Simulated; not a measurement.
**Current across vacuum gaps: Al(111) / 3.5 Å vacuum / Al(111) and others**

Aim: how fast does the conductance fall with the vacuum gap, starting from Al(111) / 3.5 Å vacuum / Al(111)?

Main program and level: unnamed code; plane-wave DFT, LDA, PAW files; density and current solved under bias between two reservoirs (Landauer), atoms on ideal sites.

Most raw output is cut from this account.

**1. The structure**

The cell holds 22 atoms: 22 Al. Cell: a = 2.862 Å, b = 2.862 Å, c = 64.242 Å, α = 90.0°, β = 90.0°, γ = 120.0°. It derives from Al. Regions: left lead, 11 atoms (11 Al); right lead, 11 atoms (11 Al). Vacuum lies along c.

**2. The sweep at 3.5 Å**

The density is solved on a 8×8 mesh with one point along the slab's normal, since vacuum closes the cell; the transmission takes a finer 18×18 mesh, because tunnelling weighs small parts of the zone. The current is taken at 300 K, and the energy step of 0.036 eV resolves that Fermi function; the density is filled with the wider smearing of 0.1 eV, which the coarser mesh needs. The outer part of each lead acts as a reservoir.

The input, input.yaml:

```yaml
crystal:
  lattice:
    - [2.862347037, 0.0, 0.0]
    - [-1.4311735185, 2.4788652485, 0.0]
    - [0.0, 0.0, 64.2419313834]
  atoms:
    - { symbol: Al, position: [0.0, 0.0, 0.1089631001] }
    - { symbol: Al, position: [0.3333333333, 0.6666666667, 0.1453427126] }
    - { symbol: Al, position: [0.6666666667, 0.3333333333, 0.1817223251] }
    - { symbol: Al, position: [0.0, 0.0, 0.2181019376] }
    - { symbol: Al, position: [0.3333333333, 0.6666666667, 0.2544815501] }
    - { symbol: Al, position: [0.6666666667, 0.3333333333, 0.2908611625] }
    - { symbol: Al, position: [0.0, 0.0, 0.327240775] }
    - { symbol: Al, position: [0.3333333333, 0.6666666667, 0.3636203875] }
    - { symbol: Al, position: [0.6666666667, 0.3333333333, 0.4] }
    - { symbol: Al, position: [0.0, 0.0, 0.4363796125] }
    - { symbol: Al, position: [0.3333333333, 0.6666666667, 0.472759225] }
    - { symbol: Al, position: [0.0, 0.0, 0.527240775] }
    - { symbol: Al, position: [0.3333333333, 0.6666666667, 0.5636203875] }
    - { symbol: Al, position: [0.6666666667, 0.3333333333, 0.6] }
    - { symbol: Al, position: [0.0, 0.0, 0.6363796125] }
    - { symbol: Al, position: [0.3333333333, 0.6666666667, 0.672759225] }
    - { symbol: Al, position: [0.6666666667, 0.3333333333, 0.7091388375] }
    - { symbol: Al, position: [0.0, 0.0, 0.7455184499] }
    - { symbol: Al, position: [0.3333333333, 0.6666666667, 0.7818980624] }
    - { symbol: Al, position: [0.6666666667, 0.3333333333, 0.8182776749] }
    - { symbol: Al, position: [0.0, 0.0, 0.8546572874] }
    - { symbol: Al, position: [0.3333333333, 0.6666666667, 0.8910368999] }
kpoints:
  mp_grid: { grid: [8, 8, 1] }
hamiltonian:
  xc: lda
scf:
  occupations: { method: fermi_dirac, width: 0.1 }
  max_iter: 80
output:
  current_voltage:
    leads: [[4, 5], [15, 16]]
    bias: [0.25, 0.5, 1.0]
    kmesh: [18, 18]
    de: 0.036
    electrode_ends: [10, 11]
  write_potential: true
  write_density: true
  volumetric_format: npy
  elf: true
```

Started as:

```console
> dft run input.yaml --threads 8 --pin off --max-ram 14336MiB --backend cpu --events-out ev --progress --plain --runs-dir out
```

Wall time 77 s (8 threads of Intel Xeon Platinum 8488C (Sapphire Rapids), shared host); peak memory 2.4 GiB; 7.9 min of CPU time.

This step gave:

* free energy: -11281.7574 eV
* energy at zero smearing: -11281.6086 eV
* Fermi energy: 5.280 eV
* conductance at 0 V: 6.77e14 S/m²
* conductance at 0 V per cell: 0.6202 G₀
* current at 0.25 V: 1.19e-5 A
* voltage drop at 0.25 V: 0.1308 V
* current at 0.5 V: 2.36e-5 A
* voltage drop at 0.5 V: 0.2650 V
* current at 1 V: 4.81e-5 A
* voltage drop at 1 V: 0.5580 V
* cell area: 7.095 Å²
* I/V at the lowest positive bias, per cell: 0.6147 G₀

Cell area 7.095 Å². Current through one cell, I against bias:

```csv
bias (V),"current through one cell, I (μA)"
0.000,0
0.250,11.9
0.500,23.6
1.000,48.1
```

Curves for up to five of the biases; the window between the two Fermi levels is ±V/2. Transmission per spin, zone mean against energy, zero at the mean Fermi level; read off at these points:

```
energy (eV)    0 V  0.25 V  0.5 V    1 V
     -0.792      -       -      -  0.581
     -0.684      -       -      -  0.573
     -0.576      -       -      -  0.591
     -0.468      -       -  0.622  0.597
     -0.324      -   0.619  0.625  0.609
     -0.216  0.614   0.607  0.608  0.631
     -0.180  0.626   0.639  0.599  0.623
     -0.108  0.616   0.597  0.595  0.606
      0.000  0.620   0.616  0.604  0.601
      0.108  0.640   0.630  0.610  0.608
      0.144  0.646   0.630  0.620  0.620
      0.216  0.629   0.632  0.633  0.620
      0.324      -   0.662  0.645  0.642
      0.468      -       -  0.695  0.651
      0.576      -       -      -  0.682
      0.684      -       -      -  0.700
      0.792      -       -      -  0.724
```

Open channels of the leads at 0 V, zone mean against energy, zero at the Fermi level:

```
energy (eV)  channels left  channels right
     -0.288           1.28            1.28
     -0.252           1.32            1.32
     -0.216           1.39            1.39
     -0.180           1.35            1.35
     -0.144           1.35            1.35
     -0.108           1.39            1.39
     -0.072           1.35            1.35
     -0.036           1.35            1.35
      0.000           1.34            1.34
      0.036           1.37            1.37
      0.072           1.37            1.37
      0.108           1.37            1.37
      0.144           1.37            1.37
      0.180           1.34            1.34
      0.216           1.37            1.37
      0.252           1.43            1.43
      0.288           1.43            1.43
```

The Hartree potential energy less that at 0 V, planar mean by z:

```csv
z (Å),0.25 V (eV),0.5 V (eV),1 V (eV)
2.5,0.0463,0.0935,0.221
5.0,0.102,0.205,0.443
7.5,0.125,0.248,0.498
10.0,0.120,0.237,0.477
12.5,0.112,0.223,0.448
15.0,0.0980,0.196,0.399
17.5,0.0904,0.179,0.357
20.0,0.0770,0.153,0.302
22.5,0.0687,0.142,0.291
25.0,0.0686,0.142,0.288
27.5,0.0643,0.130,0.254
30.0,0.0633,0.127,0.251
32.5,-0.0283,-0.0570,-0.124
35.0,-0.0534,-0.104,-0.219
37.5,-0.0557,-0.109,-0.231
40.0,-0.0580,-0.113,-0.248
42.5,-0.0629,-0.126,-0.270
45.0,-0.0674,-0.136,-0.287
47.5,-0.0899,-0.181,-0.377
50.0,-0.105,-0.209,-0.428
52.5,-0.118,-0.234,-0.476
55.0,-0.121,-0.242,-0.492
57.5,-0.125,-0.250,-0.508
60.0,-0.104,-0.214,-0.423
62.5,-0.0504,-0.103,-0.190
```

Electrostatic potential energy in the ca plane at fractional y = 0.667, with atoms of Al within 0.2 Å of it. With pseudopotentials it is smooth inside the atoms' cores, unlike the true potential.

Ten even steps from '0' (-12 eV) to '9' (10 eV), each cell a mean:
```
57752136887677875214676312578777789999999999
57752136887778875214676312578777789999999999
67764457764236776445787544677533578999999999
78877678730001677767888767775100058999999999
89988888611520478888898888873044027899999999
89988888611530478888998888872044027899999999
88887778730001677777888777874000047999999999
67865457763125776446787545777422478999999999
```
Columns run along c (16.0 Å, from fractional 0.72 to 0.97 of the cell; values clipped at the 3rd and 97th percentile), rows up along a (2.9 Å). Atoms in or near the plane, at fractional coordinates: Al at (0.78, 0.33), Al at (0.89, 0.33).

Valence density in the ca plane at fractional y = 0.667, with atoms of Al within 0.2 Å of it. It is the smooth field of the valence electrons, not physical close to the nuclei.

Ten even steps from '0' (0.00 e/Å³) to '9' (0.22 e/Å³), each cell a mean:
```
99999998778998779999999999877899742100000000
99999998778998779999999999877899742100000000
88889998889999889999878999988999853100000000
76678998897669988997667899889866763100000000
65567888995347998886556788899633564100000000
65567888994337998886555788899633564100000000
76678998997568988987666899889865763100000000
87789998889999889999878999988999853100000000
```
Columns run along c (16.0 Å, from fractional 0.72 to 0.97 of the cell), rows up along a (2.9 Å). Atoms in or near the plane, at fractional coordinates: Al at (0.78, 0.33), Al at (0.89, 0.33).

ELF in the ca plane at fractional y = 0.667, with atoms of Al within 0.2 Å of it. It is the smooth field of the valence electrons, not physical close to the nuclei.

Values, 5 rows by 16 columns, each cell a mean:
```
0.61 0.59 0.51 0.50 0.58 0.47 0.53 0.61 0.59 0.51 0.48 0.68 0.45 0.09 0.01 0.00
0.53 0.58 0.56 0.54 0.56 0.52 0.60 0.53 0.57 0.57 0.52 0.67 0.53 0.11 0.01 0.00
0.32 0.46 0.59 0.42 0.17 0.59 0.57 0.31 0.45 0.60 0.44 0.22 0.63 0.18 0.01 0.00
0.28 0.42 0.58 0.38 0.15 0.60 0.55 0.27 0.41 0.60 0.40 0.21 0.63 0.20 0.01 0.00
0.46 0.55 0.58 0.52 0.44 0.55 0.61 0.46 0.54 0.60 0.52 0.54 0.58 0.13 0.01 0.00
```
Columns run along c (16.0 Å, from fractional 0.72 to 0.97 of the cell), rows up along a (2.9 Å). Atoms in or near the plane, at fractional coordinates: Al at (0.78, 0.33), Al at (0.89, 0.33).

I/V at 0.25 V is 0.6147 G0 per cell.

By hand: at 1 V the transmission averages 0.620 per spin between −V/2 and V/2, so I ≈ G0 T V = 7.748×10⁻⁵ S × 0.620 × 1 V = 4.8e-5 A, against 4.8e-5 A from the program's sum.

**3. Gap of 4.5 Å, plane to plane**

The electrodes are moved to 4.5 Å; the physical settings stay.

The cell differs from the one that the last finished run ended in (c 64.242 → 65.242 Å).

The input, input.yaml:

```yaml
crystal:
  lattice:
    - [2.862347037, 0.0, 0.0]
    - [-1.4311735185, 2.4788652485, 0.0]
    - [0.0, 0.0, 65.2419313834]
  atoms:
    - { symbol: Al, position: [0.0, 0.0, 0.107292961] }
    - { symbol: Al, position: [0.3333333333, 0.6666666667, 0.1431149626] }
    - { symbol: Al, position: [0.6666666667, 0.3333333333, 0.1789369642] }
    - { symbol: Al, position: [0.0, 0.0, 0.2147589658] }
    - { symbol: Al, position: [0.3333333333, 0.6666666667, 0.2505809673] }
    - { symbol: Al, position: [0.6666666667, 0.3333333333, 0.2864029689] }
    - { symbol: Al, position: [0.0, 0.0, 0.3222249705] }
    - { symbol: Al, position: [0.3333333333, 0.6666666667, 0.3580469721] }
    - { symbol: Al, position: [0.6666666667, 0.3333333333, 0.3938689737] }
    - { symbol: Al, position: [0.0, 0.0, 0.4296909752] }
    - { symbol: Al, position: [0.3333333333, 0.6666666667, 0.4655129768] }
    - { symbol: Al, position: [0.0, 0.0, 0.5344870232] }
    - { symbol: Al, position: [0.3333333333, 0.6666666667, 0.5703090248] }
    - { symbol: Al, position: [0.6666666667, 0.3333333333, 0.6061310263] }
    - { symbol: Al, position: [0.0, 0.0, 0.6419530279] }
    - { symbol: Al, position: [0.3333333333, 0.6666666667, 0.6777750295] }
    - { symbol: Al, position: [0.6666666667, 0.3333333333, 0.7135970311] }
    - { symbol: Al, position: [0.0, 0.0, 0.7494190327] }
    - { symbol: Al, position: [0.3333333333, 0.6666666667, 0.7852410342] }
    - { symbol: Al, position: [0.6666666667, 0.3333333333, 0.8210630358] }
    - { symbol: Al, position: [0.0, 0.0, 0.8568850374] }
    - { symbol: Al, position: [0.3333333333, 0.6666666667, 0.892707039] }
kpoints:
  mp_grid: { grid: [8, 8, 1] }
hamiltonian:
  xc: lda
scf:
  occupations: { method: fermi_dirac, width: 0.1 }
  max_iter: 80
output:
  current_voltage:
    leads: [[4, 5], [15, 16]]
    bias: [0.25, 0.5, 1.0]
    kmesh: [18, 18]
    de: 0.036
    electrode_ends: [10, 11]
  write_potential: true
  write_density: true
  volumetric_format: npy
```

Wall time 79 s (8 threads); peak memory 2.4 GiB.

Numbers from this step:

```yaml
free_energy: -11281.5217 eV
energy_at_zero_smearing: -11281.3702 eV
fermi_energy: 5.127 eV
conductance_at_0_v: 1.90e14 S/m²
conductance_at_0_v_per_cell: 0.1743 G₀
current_at_0p25_v: 3.35e-6 A
voltage_drop_at_0p25_v: 0.2191 V
current_at_0p5_v: 6.81e-6 A
voltage_drop_at_0p5_v: 0.4400 V
current_at_1_v: 1.40e-5 A
voltage_drop_at_1_v: 0.8907 V
i_v_at_the_lowest_positive_bias_per_cell: 0.1732 G₀
```

Cell area 7.095 Å². The current through one cell, I by bias:

| bias (V) | current through one cell, I (μA) |
| --- | --- |
| 0.000 | 0 |
| 0.250 | 3.35 |
| 0.500 | 6.81 |
| 1.000 | 14.0 |

I/V at 0.25 V is 0.1732 G0 per cell, against 0.6147 at 3.5 Å.

**4. Gap of 5.5 Å, plane to plane**

The gap changes to 5.5 Å.

The cell differs from the one that the last finished run ended in (c 65.242 → 66.242 Å).

The input, input.yaml:

```yaml
crystal:
  lattice:
    - [2.862347037, 0.0, 0.0]
    - [-1.4311735185, 2.4788652485, 0.0]
    - [0.0, 0.0, 66.2419313834]
  atoms:
    - { symbol: Al, position: [0.0, 0.0, 0.1056732473] }
    - { symbol: Al, position: [0.3333333333, 0.6666666667, 0.1409544736] }
    - { symbol: Al, position: [0.6666666667, 0.3333333333, 0.1762356999] }
    - { symbol: Al, position: [0.0, 0.0, 0.2115169261] }
    - { symbol: Al, position: [0.3333333333, 0.6666666667, 0.2467981524] }
    - { symbol: Al, position: [0.6666666667, 0.3333333333, 0.2820793787] }
    - { symbol: Al, position: [0.0, 0.0, 0.3173606049] }
    - { symbol: Al, position: [0.3333333333, 0.6666666667, 0.3526418312] }
    - { symbol: Al, position: [0.6666666667, 0.3333333333, 0.3879230574] }
    - { symbol: Al, position: [0.0, 0.0, 0.4232042837] }
    - { symbol: Al, position: [0.3333333333, 0.6666666667, 0.45848551] }
    - { symbol: Al, position: [0.0, 0.0, 0.54151449] }
    - { symbol: Al, position: [0.3333333333, 0.6666666667, 0.5767957163] }
    - { symbol: Al, position: [0.6666666667, 0.3333333333, 0.6120769426] }
    - { symbol: Al, position: [0.0, 0.0, 0.6473581688] }
    - { symbol: Al, position: [0.3333333333, 0.6666666667, 0.6826393951] }
    - { symbol: Al, position: [0.6666666667, 0.3333333333, 0.7179206213] }
    - { symbol: Al, position: [0.0, 0.0, 0.7532018476] }
    - { symbol: Al, position: [0.3333333333, 0.6666666667, 0.7884830739] }
    - { symbol: Al, position: [0.6666666667, 0.3333333333, 0.8237643001] }
    - { symbol: Al, position: [0.0, 0.0, 0.8590455264] }
    - { symbol: Al, position: [0.3333333333, 0.6666666667, 0.8943267527] }
kpoints:
  mp_grid: { grid: [8, 8, 1] }
hamiltonian:
  xc: lda
scf:
  occupations: { method: fermi_dirac, width: 0.1 }
  max_iter: 80
output:
  current_voltage:
    leads: [[4, 5], [15, 16]]
    bias: [0.25, 0.5, 1.0]
    kmesh: [18, 18]
    de: 0.036
    electrode_ends: [10, 11]
  write_potential: true
  write_density: true
  volumetric_format: npy
```

Run time: 78 s. Hardware: 8 threads; peak memory 2.5 GiB.

Numbers from this step:

- free energy: -11281.4474 eV
- energy at zero smearing: -11281.2943 eV
- Fermi energy: 4.986 eV
- conductance at 0 V: 4.19e13 S/m²
- conductance at 0 V per cell: 0.03840 G₀
- current at 0.25 V: 6.94e-7 A
- voltage drop at 0.25 V: 0.2440 V
- current at 0.5 V: 1.41e-6 A
- voltage drop at 0.5 V: 0.4884 V
- current at 1 V: 2.86e-6 A
- voltage drop at 1 V: 0.9785 V
- I/V at the lowest positive bias, per cell: 0.03584 G₀

Cell area 7.095 Å². Table of current through one cell, I by bias:

```
bias (V)  current through one cell, I (μA)
   0.000                                 0
   0.250                             0.694
   0.500                              1.41
   1.000                              2.86
```

I/V at 0.25 V is 0.03584 G0 per cell, against 0.1732 at 4.5 Å.

**5. Gap of 6.5 Å, plane to plane**

The electrodes are moved to 6.5 Å; the physical settings stay.

The cell differs from the one that the last finished run ended in (c 66.242 → 67.242 Å).

The input, input.yaml:

```yaml
crystal:
  lattice:
    - [2.862347037, 0.0, 0.0]
    - [-1.4311735185, 2.4788652485, 0.0]
    - [0.0, 0.0, 67.2419313834]
  atoms:
    - { symbol: Al, position: [0.0, 0.0, 0.1041017094] }
    - { symbol: Al, position: [0.3333333333, 0.6666666667, 0.1388582448] }
    - { symbol: Al, position: [0.6666666667, 0.3333333333, 0.1736147802] }
    - { symbol: Al, position: [0.0, 0.0, 0.2083713156] }
    - { symbol: Al, position: [0.3333333333, 0.6666666667, 0.243127851] }
    - { symbol: Al, position: [0.6666666667, 0.3333333333, 0.2778843864] }
    - { symbol: Al, position: [0.0, 0.0, 0.3126409219] }
    - { symbol: Al, position: [0.3333333333, 0.6666666667, 0.3473974573] }
    - { symbol: Al, position: [0.6666666667, 0.3333333333, 0.3821539927] }
    - { symbol: Al, position: [0.0, 0.0, 0.4169105281] }
    - { symbol: Al, position: [0.3333333333, 0.6666666667, 0.4516670635] }
    - { symbol: Al, position: [0.0, 0.0, 0.5483329365] }
    - { symbol: Al, position: [0.3333333333, 0.6666666667, 0.5830894719] }
    - { symbol: Al, position: [0.6666666667, 0.3333333333, 0.6178460073] }
    - { symbol: Al, position: [0.0, 0.0, 0.6526025427] }
    - { symbol: Al, position: [0.3333333333, 0.6666666667, 0.6873590781] }
    - { symbol: Al, position: [0.6666666667, 0.3333333333, 0.7221156136] }
    - { symbol: Al, position: [0.0, 0.0, 0.756872149] }
    - { symbol: Al, position: [0.3333333333, 0.6666666667, 0.7916286844] }
    - { symbol: Al, position: [0.6666666667, 0.3333333333, 0.8263852198] }
    - { symbol: Al, position: [0.0, 0.0, 0.8611417552] }
    - { symbol: Al, position: [0.3333333333, 0.6666666667, 0.8958982906] }
kpoints:
  mp_grid: { grid: [8, 8, 1] }
hamiltonian:
  xc: lda
scf:
  occupations: { method: fermi_dirac, width: 0.1 }
  max_iter: 80
output:
  current_voltage:
    leads: [[4, 5], [15, 16]]
    bias: [0.25, 0.5, 1.0]
    kmesh: [18, 18]
    de: 0.036
    electrode_ends: [10, 11]
  write_potential: true
  write_density: true
  volumetric_format: npy
```

Run time: 77 s. Hardware: 8 threads; peak memory 2.5 GiB; 7.9 min of CPU time.

This step gave:

| Item | Value |
| --- | --- |
| free energy | -11281.4282 eV |
| energy at zero smearing | -11281.2746 eV |
| Fermi energy | 4.851 eV |
| conductance at 0 V | 8.51e12 S/m² |
| conductance at 0 V per cell | 0.007791 G₀ |
| current at 0.25 V | 1.11e-7 A |
| voltage drop at 0.25 V | 0.2481 V |
| current at 0.5 V | 2.25e-7 A |
| voltage drop at 0.5 V | 0.4964 V |
| current at 1 V | 4.63e-7 A |
| voltage drop at 1 V | 0.9932 V |
| I/V at the lowest positive bias, per cell | 0.005713 G₀ |

Cell area 7.095 Å². The current through one cell, I by bias:

```
bias (V)  current through one cell, I (nA)
   0.000                                 0
   0.250                               111
   0.500                               225
   1.000                               463
```

I/V at 0.25 V is 0.005713 G0 per cell, against 0.03584 at 5.5 Å. The conductance at 0 V is 1.4 times that: the 0 V transmission averaged over ±0.125 eV is 0.0064; the step from there to 0.0057 is the change of the transmission under bias.

By hand for the two widest gaps: β = ln(0.0358/0.00571) / (6.5 − 5.5) Å = 1.84 Å⁻¹, and ħ²β²/8m = 0.9525 eV Å² × β² = 3.21 eV.

**6. Cost and result by level**

Times are for 8 threads of Intel Xeon Platinum 8488C (Sapphire Rapids), shared host. The series side by side:

```
no.  gap (A, plane to plane)  I/V at the lowest positive bias, per cell (G₀)  current at 0.25 V (A)  current at 0.5 V (A)  time  memory (GiB)
  1                      3.5                                          0.6147                1.19e-5               2.36e-5  77 s           2.4
  2                      4.5                                          0.1732                3.35e-6               6.81e-6  79 s           2.4
  3                      5.5                                         0.03584                6.94e-7               1.41e-6  78 s           2.5
  4                      6.5                                        0.005713                1.11e-7               2.25e-7  77 s           2.5
```

The runs together. Transmission per spin at 0 V, zone mean against energy, zero at the Fermi level:

| energy (eV) | 3.5 | 4.5 | 5.5 | 6.5 |
| --- | --- | --- | --- | --- |
| -0.288 | 0.622 | 0.160 | 0.0292 | 0.00422 |
| -0.252 | 0.617 | 0.159 | 0.0295 | 0.00435 |
| -0.216 | 0.614 | 0.160 | 0.0301 | 0.00450 |
| -0.180 | 0.626 | 0.161 | 0.0309 | 0.00467 |
| -0.144 | 0.616 | 0.163 | 0.0317 | 0.00486 |
| -0.108 | 0.616 | 0.165 | 0.0325 | 0.00504 |
| -0.072 | 0.601 | 0.165 | 0.0332 | 0.00522 |
| -0.036 | 0.610 | 0.168 | 0.0341 | 0.00543 |
| 0.000 | 0.620 | 0.178 | 0.0351 | 0.00564 |
| 0.036 | 0.632 | 0.175 | 0.0453 | 0.0113 |
| 0.072 | 0.637 | 0.187 | 0.0371 | 0.00609 |
| 0.108 | 0.640 | 0.182 | 0.0561 | 0.00640 |
| 0.144 | 0.646 | 0.184 | 0.0392 | 0.00656 |
| 0.180 | 0.622 | 0.184 | 0.0399 | 0.00680 |
| 0.216 | 0.629 | 0.188 | 0.0411 | 0.00707 |
| 0.252 | 0.653 | 0.193 | 0.0423 | 0.00736 |
| 0.288 | 0.656 | 0.198 | 0.0461 | 0.00770 |

**7. Results**

- I/V at 0.25 V, gap 3.5 Å: 0.6147 G0 per cell
- I/V at 0.25 V, gap 4.5 Å: 0.1732 G0 per cell
- I/V at 0.25 V, gap 5.5 Å: 0.03584 G0 per cell
- I/V at 0.25 V, gap 6.5 Å: 0.005713 G0 per cell
- decay constant β over all gaps: 1.56 Å⁻¹
- decay constant β between the two widest gaps: 1.84 Å⁻¹
- apparent barrier ħ²β²/8m from the widest gaps: 3.21 eV

Between the two widest gaps the current (at 0.25 V) falls by a factor of 6.3 per ångström (β = 1.8 Å⁻¹), an apparent barrier of 3.2 eV. The gaps are counted from plane to plane of nuclei. Over all gaps β is 1.6 Å⁻¹, lower, since the current saturates towards contact (0.61 G0 per cell at 3.5 Å). An apparent barrier under the work function is expected while the two surface potentials overlap. The conductance at 0 V is 1.4 times I/V at 6.5 Å. At 6.5 Å the 0 V transmission averaged over ±0.125 eV is 0.0064; the step from there to 0.0057 is the change of the transmission under bias. The decay is taken from the current. At 1 V the share of the bias that falls between the cuts in the two leads rises from 56 % at 3.5 Å to 99.3 % at 6.5 Å. On every other k-point the current at 4.5 Å differs by up to 2.8 % (at 0.5 V), a sign, though no proof, that the mesh serves.

[Logs are printed without paths, hosts, clocks, repeated set-up lines and the standing remarks that a program may print on its own settings, such as how far it seeks lower states.]

[Hosts, paths, dates, database ids (printed as entryN), source tags and the programs' standing remarks are cut or masked in the printed files.]
